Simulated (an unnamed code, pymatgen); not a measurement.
# SrTiP2, a series: Si in place of Ti

Space group I-42d (no. 122), a = 6.9744 Å, c = 8.4478 Å.

```csv
site,atom,x,y,z
4a,Sr,0,1/2,1/4
4b,Ti,1/2,0,1/4
8d,P,1/4,0.8252,3/8
```

The structure is made up (other elements in a known structure type) and was relaxed with DFT (r2SCAN) in that symmetry; it need not be stable.

The pattern is calculated, not measured: kinematic powder X-ray diffraction, neutral independent atoms without anomalous dispersion, Lorentz-polarisation factor of an unpolarised beam without monochromator (pymatgen; no thermal factor).

Radiation: Co Kα1 X-rays, λ = 1.78896 Å; lines of intensity 0.1 or more. Sites are counted in the order of the table. The series: Si in place of Ti, at the fixed cell. At x = 0.4 the mixed sites hold 0.6 Ti, 0.4 Si (multiplicity 4), and the other members scale with x.

The cell is held, so positions stay and only intensities move (strongest line of each pattern = 100).

```
2θ (°)  hkl  x = 0    0.1    0.4
 19.15  101    2.3    2.9    5.2
 29.73  200   21.0   20.6   19.3
 32.38  112  100.0  100.0  100.0
 35.60  211   17.6   18.9   23.2
 38.86  202    0.5    0.5    0.5
 40.07  103    4.8    5.2    6.6
 42.54  220   32.1   32.1   32.3
 47.04  301    5.7    6.1    7.5
 47.85  310    0.8    0.8    0.8
 50.12  004    1.9    1.9    1.7
 50.68  213    2.2    2.4    3.0
 54.46  312   40.5   40.5   40.2
 56.64  321    1.1    1.1    1.3
 59.36  204   26.9   27.0   27.4
```

Among lines that reach an intensity of 2 and stay in both lists, at x = 0.4 101 rises most in proportion (2.3 to 5.2) and 200 falls most (21.0 to 19.3). Each list is scaled to its own strongest line, so a change of that line moves all others; ratios of lines are what counts.

The contrast between Ti and Si is 8 electrons for X-rays and 7.59 fm for neutrons (-3.438 and 4.1491 fm).

**Question.** A further sample has I(101) = 4.34 and I(200) = 19.73. What is x?

The ratio I(101)/I(200) runs 0.107 at 0, 0.139 at 0.1, 0.271 at 0.4. The sample's 0.220 interpolates to 0.307 on a logarithmic scale of the ratio; the value used was 0.3.

The same ends with neutrons of λ = 1.494 Å (no thermal factor), 2θ from 10° to 55°, the lines of either list (24 at most); a dash means under 1:

| 2θ (°) | hkl | x = 0 | 0.4 |
| --- | --- | --- | --- |
| 15.97 | 101 | 37.7 | 18.4 |
| 24.74 | 200 | 6.5 | 1.1 |
| 26.93 | 112 | 51.4 | 100.0 |
| 29.58 | 211 | 100.0 | 98.4 |
| 32.26 | 202 | 1.7 | 2.5 |
| 33.25 | 103 | 34.0 | 30.4 |
| 35.27 | 220 | 14.8 | 37.8 |
| 38.93 | 301 | 41.8 | 42.1 |
| 39.59 | 310 | 3.7 | 5.5 |
| 41.43 | 004 | 2.7 | 1.2 |
| 41.88 | 213 | 20.2 | 17.9 |
| 44.93 | 312 | 17.3 | 44.5 |
| 46.68 | 321 | 8.9 | 10.0 |
| 48.85 | 204 | 24.8 | 57.9 |
| 50.73 | 400 | 4.3 | 12.8 |
| 53.54 | 411 | 15.3 | 14.7 |
| 54.12 | 105 | 14.5 | 12.9 |

Wall times in the study that this comes from, which may hold more runs than are used here (SrTiP2), all on 4 threads of Arm Neoverse V1, shared host:

| program | run | level | atoms | k-mesh | cutoff | runs | wall time |
| --- | --- | --- | --- | --- | --- | --- | --- |
| pymatgen | X-ray powder pattern | – | – | – | – | 2 | 1.3 s each |
| pymatgen | neutron powder pattern | – | – | – | – | 2 | 1.3 s each |
| unnamed code | cell relaxation | r2SCAN | 8 | 6×6×6 | 500 eV | 1 | 3 min |

[Logs are printed without paths, hosts, clocks, repeated set-up lines and the standing remarks that a program may print on its own settings, such as how far it seeks lower states.]

[A formula made up here can match a known compound.]
